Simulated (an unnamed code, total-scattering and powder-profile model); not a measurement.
## Cell from a noisy scan: MnAg2Br2Cl2

Simulated profile: kinematic lines, pseudo-Voigt shape with a Gaussian part from the instrument and a Lorentzian part 0.9λ/(D cos θ) + 4ε tan θ from the sample; no absorption or asymmetry.

Set-up: X-rays of λ = 0.8266 Å; 2° to 30° in steps of 0.003°; instrument width H² = U tan²θ + V tan θ + W with U = 0.00109, V = -2.32e-05, W = 7.93e-05 deg²; strongest peak 30000 counts, Poisson noise, background 0.5 % of it at low angle. The phase is pure MnAg2Br2Cl2. The structure is made up (other elements in a known structure type) and was relaxed with DFT (PBEsol) in that symmetry; it need not be stable. Peaks picked from the smoothed scan:

```
2θ (°)  height  FWHM (°)
 7.760    68.1     0.047
 9.702    28.5     0.049
12.586    36.3     0.050
14.675    14.0     0.039
14.802    19.2     0.054
17.836   100.0     0.053
19.477    25.2     0.053
20.058    50.7     0.054
20.342     9.0     0.049
21.447    48.3     0.054
23.174     7.2     0.055
23.426     1.7     0.050
25.327    31.8     0.057
26.526     9.3     0.061
26.676     7.5     0.047
27.180     1.8     0.056
28.031    37.4     0.058
28.376     5.5     0.051
29.458     4.4     0.101
29.597     3.0     0.043
```

Picked widths are read at half the prominence, so those of peaks with close neighbours or at the end of the range are artefacts.

Q: What cell do the peaks give, and how far can it be trusted?

On tetragonal axes (1/d² = (h² + k²)/a² + l²/c²) the peaks free of neighbours at other d are 7.760° = 002, 9.702° = 101, 12.586° = 110, 14.675° = 103, 14.802° = 112, 17.836° = 200, 19.477° = 202, 20.058° = 114, 20.342° = 211, 21.447° = 105, 23.174° = 213, 25.327° = 220, 26.526° = 222, 26.676° = 116, 28.031° = 215, 28.376° = 310, 29.597° = 206. Least squares on the picked positions gives a = 5.3323 Å, c = 12.2162 Å, r.m.s. 0.0005° in 2θ. The other picked peaks are weak, overlap or lie at the end of the range, and are left out of the fit.

The simulation used a = 5.3323 Å, c = 12.2160 Å in I4/mmm, with crystallites of 100 nm and microstrain 0.0002; 21 lines above 0.2 % of the strongest lie in the range and 20 maxima were picked. The fitted edges miss the true ones by up to 0.0002 Å.

All indices obey h+k+l=2n, so the lattice is body-centred (I). The space group sets no further condition on zones or rows. Absences alone leave I4, I-4, I4/m, I422, I4mm, I-4m2, I-42m and I4/mmm; intensities must choose among them.

The run (unnamed code, cell relaxation, PBEsol, spin-polarised, MnAg2Br2Cl2, 7 atoms, k-mesh 8×8×8, cutoff 420 eV) took 3.4 min on 4 threads of Arm Neoverse V1, shared host.

[Logs are printed without paths, hosts, clocks, repeated set-up lines and the standing remarks that a program may print on its own settings, such as how far it seeks lower states.]

[A formula made up here can match a known compound.]
